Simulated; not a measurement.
Records of electronic-structure calculations.

```yaml
crystal:
  lattice:
    - [3.54, 0.0, 0.0]
    - [-1.77, 3.065729929, 0.0]
    - [0.0, 0.0, 3.986]
  atoms:
    - { symbol: Zn, position: [0.0, 0.0, 0.0] }
    - { symbol: Si, position: [0.333333333, 0.666666667, 0.5] }
    - { symbol: Al, position: [0.666666667, 0.333333333, 0.5] }
kpoints:
  mp_grid: { grid: [9, 9, 7] }
scf:
  occupations: { method: fermi_dirac, width: 0.05 }
hamiltonian:
  xc: pbesol
  pseudopotentials: { kind: paw, paw: { folder: soft_1 }, xc_functional: pbe }
relax:
  f_tol: 0.015
  max_steps: 70
  cell: {}
output:
  forces: true
  stress: true
# title: AlZnSi: relaxing a made-up structure
# method: DFT, PBEsol, plane-wave PAW, files of the set soft_1, scalar-relativistic, no spin, cell and ions relaxed at zero pressure; PAW set soft_1
# program: unnamed code
# settings: cutoff 420 eV, 9×9×7 k-mesh, Fermi-Dirac occupations, smearing width 0.05 eV, PAW set soft 1
# cost: 1 run, 25 s in all on 4 threads of Arm Neoverse N1, shared host (the runs of this entry)
# space group, relaxed: P-6m2
# conventional cell: a = 4.405, b = 4.405, c = 2.845 Å; α = 90.0°, β = 90.0°, γ = 120.0°
# volume per atom: 15.93 Å³ (guess 14.42)
```

[Logs are printed without paths, hosts, clocks, repeated set-up lines and the standing remarks that a program may print on its own settings, such as how far it seeks lower states.]

[Hosts, paths, dates, database ids (printed as entryN), source tags and the programs' standing remarks are cut or masked in the printed files.]
